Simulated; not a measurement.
# Br on Pd(111): change of the work function, part 2 of 4

Wanted: Δφ(θ) for Br/Pd(111), starting from the fcc site.

Plane-wave DFT, PBE, built-in PAW.

So far, work function, upper face (eV): step 2 (the clean slab) 5.27.

### 3. Adsorbate added, k-mesh 4×4×1, coverage 0.111 ML

System of this step: Br/Pd(111). The cell holds 37 atoms: 36 Pd and 1 Br. Cell: a = 8.252 Å, b = 8.252 Å, c = 26.987 Å, α = 90.0°, β = 90.0°, γ = 60.0°. Vacuum lies along c.

The clean slab as it ended is repeated in the plane and the adsorbate is set on one face; the cell's size fixes the coverage, and the k-mesh shrinks with it to keep the sampling density about even. Adsorbate and upper layers relax, since the dipole depends on the height.

The input, input.yaml:

```yaml
crystal:
  lattice:
    - [8.2519361365, 0.0, 0.0]
    - [4.1259680682, 7.1463863246, 0.0]
    - [0.0, 0.0, 26.9871236959]
  atoms:
    - { symbol: Pd, position: [0.0, 0.0, 0.3334923759] }
    - { symbol: Pd, position: [0.1111111111, 0.1111111111, 0.4167132694] }
    - { symbol: Pd, position: [0.2222222222, 0.2222222222, 0.501716483] }
    - { symbol: Pd, position: [0.0, 0.0, 0.5870807323] }
    - { symbol: Pd, position: [0.0, 0.3333333333, 0.3334923759] }
    - { symbol: Pd, position: [0.1111111111, 0.4444444444, 0.4167132694] }
    - { symbol: Pd, position: [0.2222222222, 0.5555555556, 0.501716483] }
    - { symbol: Pd, position: [0.0, 0.3333333333, 0.5870807323] }
    - { symbol: Pd, position: [0.0, 0.6666666667, 0.3334923759] }
    - { symbol: Pd, position: [0.1111111111, 0.7777777778, 0.4167132694] }
    - { symbol: Pd, position: [0.2222222222, 0.8888888889, 0.501716483] }
    - { symbol: Pd, position: [0.0, 0.6666666667, 0.5870807323] }
    - { symbol: Pd, position: [0.3333333333, 0.0, 0.3334923759] }
    - { symbol: Pd, position: [0.4444444444, 0.1111111111, 0.4167132694] }
    - { symbol: Pd, position: [0.5555555556, 0.2222222222, 0.501716483] }
    - { symbol: Pd, position: [0.3333333333, 0.0, 0.5870807323] }
    - { symbol: Pd, position: [0.3333333333, 0.3333333333, 0.3334923759] }
    - { symbol: Pd, position: [0.4444444444, 0.4444444444, 0.4167132694] }
    - { symbol: Pd, position: [0.5555555556, 0.5555555556, 0.501716483] }
    - { symbol: Pd, position: [0.3333333333, 0.3333333333, 0.5870807323] }
    - { symbol: Pd, position: [0.3333333333, 0.6666666667, 0.3334923759] }
    - { symbol: Pd, position: [0.4444444444, 0.7777777778, 0.4167132694] }
    - { symbol: Pd, position: [0.5555555556, 0.8888888889, 0.501716483] }
    - { symbol: Pd, position: [0.3333333333, 0.6666666667, 0.5870807323] }
    - { symbol: Pd, position: [0.6666666667, 0.0, 0.3334923759] }
    - { symbol: Pd, position: [0.7777777778, 0.1111111111, 0.4167132694] }
    - { symbol: Pd, position: [0.8888888889, 0.2222222222, 0.501716483] }
    - { symbol: Pd, position: [0.6666666667, 0.0, 0.5870807323] }
    - { symbol: Pd, position: [0.6666666667, 0.3333333333, 0.3334923759] }
    - { symbol: Pd, position: [0.7777777778, 0.4444444444, 0.4167132694] }
    - { symbol: Pd, position: [0.8888888889, 0.5555555556, 0.501716483] }
    - { symbol: Pd, position: [0.6666666667, 0.3333333333, 0.5870807323] }
    - { symbol: Pd, position: [0.6666666667, 0.6666666667, 0.3334923759] }
    - { symbol: Pd, position: [0.7777777778, 0.7777777778, 0.4167132694] }
    - { symbol: Pd, position: [0.8888888889, 0.8888888889, 0.501716483] }
    - { symbol: Pd, position: [0.6666666667, 0.6666666667, 0.5870807323] }
    - { symbol: Br, position: [0.1111111111, 0.1111111111, 0.6665076241] }
kpoints:
  mp_grid: { grid: [4, 4, 1] }
hamiltonian:
  xc: pbe
scf:
  occupations: { method: fermi_dirac, width: 0.1 }
  convergence: { dr2_threshold: 1.0e-08 }
efield:
  axis: 3
  dipole_correction: true
  ramp_position: 0.97
  ramp_width: 0.06
relax:
  f_tol: 0.02
  max_steps: 60
  constraints:
    - { sites: [0, 1, 4, 5, 8, 9, 12, 13, 16, 17, 20, 21, 24, 25, 28, 29, 32, 33] }
output:
  write_potential: true
  write_density: true
  volumetric_format: npy
```

Started as:

```
dft run input.yaml --threads 4 --pin off --max-ram 16384MiB --backend cpu --events-out ev --progress --plain --runs-dir out
```

Numbers of over 12 decimals in the logs are rounded to 6 here.

Log:

```text
[...]
Crystal: 37 atoms, lattice volume = 1591.472 Å³
Basis set: ecut = 420 eV, 30985 PW (Γ), exchange–correlation on 120×120×384 points (8 copies of the dense FFT grid, shifted against one another)
Bands: 393, of which v1, the nominal top of the filled ones, is band 328 counted from 1 (327 counted from 0)
Symmetry: 6 space group operations
[...]
k-points: 4 of 16 (time reversal used)
[...]
SCF iter   1: F=—  HF=-253798.720416 eV  |F-HF|=—  |Δ(HF+E_count)|=         —  Δρ=9.28e-3  dr2=9.43e0  ethr=1.77e-3  p=-0.027 e·Å  D=-3.03e-3 V/Å  ΔV_dip=0.08 eV  dr2_dipole=5.30e-3  V_vac-E_F(+/−)=5.00/4.92 eV  ⟨swp⟩=7.2  Hψ=6935  notcnv=0  defer=106
[...]
SCF iter  14: F=-253798.476846 eV  HF=-253798.476846 eV  |F-HF|=7.48e-9  |Δ(HF+E_count)|=   4.56e-8  Δρ=2.37e-7  dr2=4.71e-9  ethr=1.53e-12  p=-0.029 e·Å  D=-3.34e-3 V/Å  ΔV_dip=0.09 eV  dr2_dipole=5.79e-11  V_vac-E_F(+/−)=5.34/5.25 eV  ⟨swp⟩=8.0  Hψ=9216  notcnv=0
SCF 1 converged in 14 iterations: F = -253798.476846 eV  dr2 = 4.71e-9
[...]
relax step   1: F+E_penalty+E_count = -253798.47684638 eV  Δ(F+E_penalty+E_count) = +0.000e0 eV  max|allowed force component| = 5.927e-1 eV/Å  Δτ_max = 0.0000 Å  (14 SCF iters, accepted)
[...]
SCF iter  13: F=-253798.568700 eV  HF=-253798.568700 eV  |F-HF|=1.51e-8  |Δ(HF+E_count)|=   3.64e-8  Δρ=3.43e-7  dr2=4.08e-9  ethr=1.53e-12  p=0.012 e·Å  D=1.35e-3 V/Å  ΔV_dip=-0.04 eV  dr2_dipole=2.10e-10  V_vac-E_F(+/−)=5.21/5.24 eV  ⟨swp⟩=9.0  Hψ=9498  notcnv=0
SCF 2 converged in 13 iterations: F = -253798.568700 eV  dr2 = 4.08e-9
[...]
relax step   2: F+E_penalty+E_count = -253798.56869952 eV  Δ(F+E_penalty+E_count) = -9.185e-2 eV  max|allowed force component| = 1.784e-1 eV/Å  Δτ_max = 0.1182 Å  (13 SCF iters, accepted)
SCF iter   1: F=—  HF=-253798.572777 eV  |F-HF|=—  |Δ(HF+E_count)|=         —  Δρ=8.46e-4  dr2=3.92e-2  ethr=6.49e-5  p=0.012 e·Å  D=1.35e-3 V/Å  ΔV_dip=-0.04 eV  dr2_dipole=8.25e-3  V_vac-E_F(+/−)=5.21/5.24 eV  ⟨swp⟩=4.5  Hψ=3733  notcnv=0  defer=149
[...]
SCF iter  11: F=-253798.572341 eV  HF=-253798.572341 eV  |F-HF|=1.49e-8  |Δ(HF+E_count)|=   5.93e-8  Δρ=3.21e-7  dr2=3.66e-9  ethr=1.53e-12  p=0.025 e·Å  D=2.86e-3 V/Å  ΔV_dip=-0.08 eV  dr2_dipole=1.10e-11  V_vac-E_F(+/−)=5.17/5.24 eV  ⟨swp⟩=7.5  Hψ=10386  notcnv=0
SCF 3 converged in 11 iterations: F = -253798.572341 eV  dr2 = 3.66e-9
[...]
relax step   3: F+E_penalty+E_count = -253798.57234095 eV  Δ(F+E_penalty+E_count) = -3.641e-3 eV  max|allowed force component| = 7.624e-2 eV/Å  Δτ_max = 0.0383 Å  (11 SCF iters, accepted)
SCF iter   1: F=—  HF=-253798.570892 eV  |F-HF|=—  |Δ(HF+E_count)|=         —  Δρ=2.50e-4  dr2=3.13e-3  ethr=5.12e-6  p=0.025 e·Å  D=2.86e-3 V/Å  ΔV_dip=-0.08 eV  dr2_dipole=6.10e-4  V_vac-E_F(+/−)=5.17/5.24 eV  ⟨swp⟩=3.5  Hψ=3091  notcnv=0  defer=149
[...]
SCF iter  10: F=-253798.572957 eV  HF=-253798.572957 eV  |F-HF|=1.17e-8  |Δ(HF+E_count)|=   3.17e-8  Δρ=3.35e-7  dr2=5.03e-9  ethr=1.53e-12  p=0.022 e·Å  D=2.45e-3 V/Å  ΔV_dip=-0.07 eV  dr2_dipole=1.35e-10  V_vac-E_F(+/−)=5.18/5.24 eV  ⟨swp⟩=8.0  Hψ=9223  notcnv=0
SCF 4 converged in 10 iterations: F = -253798.572957 eV  dr2 = 5.03e-9
relax step   4: F+E_penalty+E_count = -253798.57295731 eV  Δ(F+E_penalty+E_count) = -6.164e-4 eV  max|allowed force component| = 2.816e-3 eV/Å  Δτ_max = 0.0114 Å  (10 SCF iters, accepted)
NSCF: frozen V_eff on 4 k-points
[...]
SCF converged after 10 iterations
Free energy (F): -253798.572957 eV
[...]
Internal energy: -253796.109067 eV  (E = F + TS)
E sigma→0 (E₀):  -253797.341012 eV
Entropy (-TS):   -2.463891 eV (-66.592 meV/atom)
Fermi energy:    3.310620 eV
Dipole field:    D = 0.002449 V/Å  (p = 0.021537 e·Å, saw-weighted, corrected)
Work function:   Φ+ = 5.1782 eV   Φ− = 5.2443 eV
[...]
--- Forces (eV/Å), atoms counted from 1 ---
  atom   1  Pd     0.00221192     0.00127705    -0.31324343
  atom   2  Pd     0.00000000     0.00000000     0.34921061
  atom   3  Pd    -0.00096906    -0.00055949     0.00089515
  atom   4  Pd    -0.00039803    -0.00022980    -0.00054541
  atom   5  Pd     0.00000000    -0.00255411    -0.31324343
  atom   6  Pd    -0.04434261     0.01870646     0.31509845
  atom   7  Pd    -0.00003356     0.00001938    -0.00074935
  atom   8  Pd    -0.00000000     0.00045961    -0.00054541
  atom   9  Pd     0.03811534    -0.02200590    -0.31113016
  atom  10  Pd    -0.03837157     0.02904860     0.31509845
  atom  11  Pd    -0.00000000     0.00111898     0.00089515
  atom  12  Pd     0.00089084    -0.00051433    -0.00034670
  atom  13  Pd    -0.00221192     0.00127705    -0.31324343
  atom  14  Pd    -0.00597104    -0.04775506     0.31509845
  atom  15  Pd     0.00000000    -0.00003875    -0.00074935
  atom  16  Pd     0.00039803    -0.00022980    -0.00054541
  atom  17  Pd     0.01841180     0.01063006    -0.33292627
  atom  18  Pd     0.00000000     0.00000000     0.27866447
  atom  19  Pd     0.00003356     0.00001938    -0.00074935
  atom  20  Pd    -0.00119388    -0.00068928    -0.00140686
  atom  21  Pd     0.00000000    -0.02126011    -0.33292627
  atom  22  Pd     0.03837157     0.02904860     0.31509845
  atom  23  Pd     0.00017276    -0.00009974     0.00110798
  atom  24  Pd    -0.00000000     0.00137857    -0.00140686
  atom  25  Pd    -0.00000000     0.04401180    -0.31113016
  atom  26  Pd     0.00597104    -0.04775506     0.31509845
  atom  27  Pd     0.00096906    -0.00055949     0.00089515
  atom  28  Pd    -0.00000000     0.00102865    -0.00034670
  atom  29  Pd    -0.01841180     0.01063006    -0.33292627
  atom  30  Pd     0.04434261     0.01870646     0.31509845
  atom  31  Pd    -0.00000000     0.00019948     0.00110798
  atom  32  Pd     0.00119388    -0.00068928    -0.00140686
  atom  33  Pd    -0.03811534    -0.02200590    -0.31113016
  atom  34  Pd     0.00000000     0.00000000     0.35375302
  atom  35  Pd    -0.00017276    -0.00009974     0.00110798
  atom  36  Pd    -0.00089084    -0.00051433    -0.00034670
  atom  37  Br     0.00000000    -0.00000000     0.00281592
  max |Σ_I F_I| component: 4.43e-7 eV/Å
--- Band table (eV) ---
  k-point 0: bands = [... 324 lower, 2.9992, 3.0461, 3.0461, 3.0617, 3.0704, 3.1181, 3.1181, 3.1487, ... 61 higher]
  k-point 1: bands = [... 324 lower, 3.1692, 3.1915, 3.1942, 3.2320, 3.2571, 3.3013, 3.3063, 3.3128, ... 61 higher]
  k-point 2: bands = [... 324 lower, 3.2674, 3.2807, 3.3308, 3.3455, 3.3642, 3.4531, 3.4619, 3.4687, ... 61 higher]
  k-point 3: bands = [... 324 lower, 3.2766, 3.2979, 3.3272, 3.3319, 3.3413, 3.3531, 3.3747, 3.4736, ... 61 higher]
--- Relaxed structure (4 steps of the walk, 4 accepted, 0 SCFs on fresh bases) ---
  F+E_penalty+E_count = -253798.57295731 eV   max|allowed force component| = 2.816e-3 eV/Å
  atoms:
    - { symbol: Pd, position: [1.1111113280699722e-11, 1.1111113280699718e-11, 0.3334923759] }
    - { symbol: Pd, position: [0.111111, 0.111111, 0.416713] }
    - { symbol: Pd, position: [0.222145, 0.222145, 0.501648] }
    - { symbol: Pd, position: [-0.00364755, -0.00364755, 0.588082] }
    - { symbol: Pd, position: [1.1111112030448567e-11, 0.333333, 0.3334923759] }
    - { symbol: Pd, position: [0.111111, 0.444444, 0.416713] }
    - { symbol: Pd, position: [0.222122, 0.555606, 0.501384] }
    - { symbol: Pd, position: [-0.00364755, 0.340628, 0.588082] }
    - { symbol: Pd, position: [-2.2222168549745902e-11, 0.666667, 0.3334923759] }
    - { symbol: Pd, position: [0.111111, 0.777778, 0.416713] }
    - { symbol: Pd, position: [0.222145, 0.889043, 0.501648] }
    - { symbol: Pd, position: [-4.637701301485331e-5, 0.666690, 0.587205] }
    - { symbol: Pd, position: [0.333333, 1.1111113280699718e-11, 0.3334923759] }
    - { symbol: Pd, position: [0.444444, 0.111111, 0.416713] }
    - { symbol: Pd, position: [0.555606, 0.222122, 0.501384] }
    - { symbol: Pd, position: [0.340628, -0.00364755, 0.588082] }
    - { symbol: Pd, position: [0.333333, 0.333333, 0.3334923759] }
    - { symbol: Pd, position: [0.444444, 0.444444, 0.416713] }
    - { symbol: Pd, position: [0.555606, 0.555606, 0.501384] }
    - { symbol: Pd, position: [0.334384, 0.334384, 0.586551] }
    - { symbol: Pd, position: [0.333333, 0.666667, 0.3334923759] }
    - { symbol: Pd, position: [0.444444, 0.777778, 0.416713] }
    - { symbol: Pd, position: [0.554209, 0.889562, 0.502422] }
    - { symbol: Pd, position: [0.334384, 0.664566, 0.586551] }
    - { symbol: Pd, position: [0.666667, -2.22222043069289e-11, 0.3334923759] }
    - { symbol: Pd, position: [0.777778, 0.111111, 0.416713] }
    - { symbol: Pd, position: [0.889043, 0.222145, 0.501648] }
    - { symbol: Pd, position: [0.666690, -4.637701301480896e-5, 0.587205] }
    - { symbol: Pd, position: [0.666667, 0.333333, 0.3334923759] }
    - { symbol: Pd, position: [0.777778, 0.444444, 0.416713] }
    - { symbol: Pd, position: [0.889562, 0.554209, 0.502422] }
    - { symbol: Pd, position: [0.664566, 0.334384, 0.586551] }
    - { symbol: Pd, position: [0.666667, 0.666667, 0.3334923759] }
    - { symbol: Pd, position: [0.777778, 0.777778, 0.416713] }
    - { symbol: Pd, position: [0.889562, 0.889562, 0.502422] }
    - { symbol: Pd, position: [0.666690, 0.666690, 0.587205] }
    - { symbol: Br, position: [0.111111, 0.111111, 0.661130] }
```

Elapsed: 10 min, on 4 threads of Arm Neoverse V1, shared host; peak memory 10 GiB; 29 min of CPU time.

This run has no spin polarisation although its electron count is odd.

Step by step:

| step | energy less that of the first step (eV) | largest force component (eV/Å) |
| --- | --- | --- |
| 1 | 0.0000 | 0.5927 |
| 2 | -0.0919 | 0.1784 |
| 3 | -0.0955 | 0.0762 |
| 4 | -0.0961 | 0.0028 |

Forces are held to the 6 operations that the run works with; a distortion that breaks them can't arise in this run.

The atoms that moved most (Å):

| atom | dx | dy | dz | length |
| --- | --- | --- | --- | --- |
| Br37 | 0.000 | 0.000 | -0.145 | 0.145 |
| Pd16 | 0.045 | -0.026 | 0.027 | 0.059 |
| Pd4 | -0.045 | -0.026 | 0.027 | 0.059 |
| Pd8 | 0.000 | 0.052 | 0.027 | 0.059 |
| Pd35 | 0.008 | 0.005 | 0.019 | 0.021 |
| Pd31 | 0.000 | -0.010 | 0.019 | 0.021 |
| Pd23 | -0.008 | 0.005 | 0.019 | 0.021 |
| Pd24 | 0.000 | -0.015 | -0.014 | 0.021 |

Final coordinates:

```cif
data_structure
_symmetry_space_group_name_H-M 'P 1'
_symmetry_Int_Tables_number 1
_cell_length_a 8.2519
_cell_length_b 8.2519
_cell_length_c 26.9871
_cell_angle_alpha 90.000
_cell_angle_beta 90.000
_cell_angle_gamma 60.000
_cell_volume 1591.47
loop_
_atom_site_label
_atom_site_type_symbol
_atom_site_fract_x
_atom_site_fract_y
_atom_site_fract_z
_atom_site_occupancy
Pd1 Pd 0.00000 0.00000 0.33349 1
Pd2 Pd 0.11111 0.11111 0.41671 1
Pd3 Pd 0.22215 0.22215 0.50165 1
Pd4 Pd 0.99635 0.99635 0.58808 1
Pd5 Pd 0.00000 0.33333 0.33349 1
Pd6 Pd 0.11111 0.44444 0.41671 1
Pd7 Pd 0.22212 0.55561 0.50138 1
Pd8 Pd 0.99635 0.34063 0.58808 1
Pd9 Pd 0.00000 0.66667 0.33349 1
Pd10 Pd 0.11111 0.77778 0.41671 1
Pd11 Pd 0.22215 0.88904 0.50165 1
Pd12 Pd 0.99995 0.66669 0.58721 1
Pd13 Pd 0.33333 0.00000 0.33349 1
Pd14 Pd 0.44444 0.11111 0.41671 1
Pd15 Pd 0.55561 0.22212 0.50138 1
Pd16 Pd 0.34063 0.99635 0.58808 1
Pd17 Pd 0.33333 0.33333 0.33349 1
Pd18 Pd 0.44444 0.44444 0.41671 1
Pd19 Pd 0.55561 0.55561 0.50138 1
Pd20 Pd 0.33438 0.33438 0.58655 1
Pd21 Pd 0.33333 0.66667 0.33349 1
Pd22 Pd 0.44444 0.77778 0.41671 1
Pd23 Pd 0.55421 0.88956 0.50242 1
Pd24 Pd 0.33438 0.66457 0.58655 1
Pd25 Pd 0.66667 0.00000 0.33349 1
Pd26 Pd 0.77778 0.11111 0.41671 1
Pd27 Pd 0.88904 0.22215 0.50165 1
Pd28 Pd 0.66669 0.99995 0.58721 1
Pd29 Pd 0.66667 0.33333 0.33349 1
Pd30 Pd 0.77778 0.44444 0.41671 1
Pd31 Pd 0.88956 0.55421 0.50242 1
Pd32 Pd 0.66457 0.33438 0.58655 1
Pd33 Pd 0.66667 0.66667 0.33349 1
Pd34 Pd 0.77778 0.77778 0.41671 1
Pd35 Pd 0.88956 0.88956 0.50242 1
Pd36 Pd 0.66669 0.66669 0.58721 1
Br37 Br 0.11111 0.11111 0.66113 1
```

This step gave:

| Property | Result |
| --- | --- |
| energy at zero smearing | -253797.3410 eV |
| work function, upper face | 5.178 eV |
| work function, lower face | 5.244 eV |
| dipole along the normal | 0.02154 e·Å |
| step between the vacuum levels | -0.06609 eV |

Running mean over 2.246 Å of the planar mean; the ramp of the sawtooth is left out. Electron's electrostatic potential energy less the Fermi level against z:

| z (Å) | electron's electrostatic potential energy less the Fermi level (eV) |
| --- | --- |
| 4 | 5.24 |
| 5 | 5.24 |
| 6 | 5.19 |
| 7 | 4.39 |
| 8 | -3.12 |
| 9 | -8.26 |
| 10 | -8.48 |
| 11 | -8.56 |
| 12 | -8.22 |
| 13 | -8.34 |
| 14 | -8.30 |
| 15 | -7.97 |
| 16 | -8.23 |
| 17 | -2.74 |
| 18 | 3.10 |
| 19 | 4.38 |
| 20 | 5.13 |
| 21 | 5.18 |
| 22 | 5.18 |
| 23 | 5.18 |

The relaxation took 4 steps and lowered the energy by 0.096 eV; the largest force on the free atoms ends at 0.0028 eV/Å.

The covered face has 5.18 eV, -0.09 eV against the clean one; the bare back face has moved by -0.00 eV, a measure of how thin the slab is.

[end of part 2 of 4]

[Logs are printed without paths, hosts, clocks, repeated set-up lines and the standing remarks that a program may print on its own settings, such as how far it seeks lower states.]

[Hosts, paths, dates, database ids (printed as entryN), source tags and the programs' standing remarks are cut or masked in the printed files.]

[Maps of the electrostatic potential energy from the program leave out the sawtooth potential of an applied field or a dipole correction, so their vacuum need not be flat; planar profiles and work functions include it.]
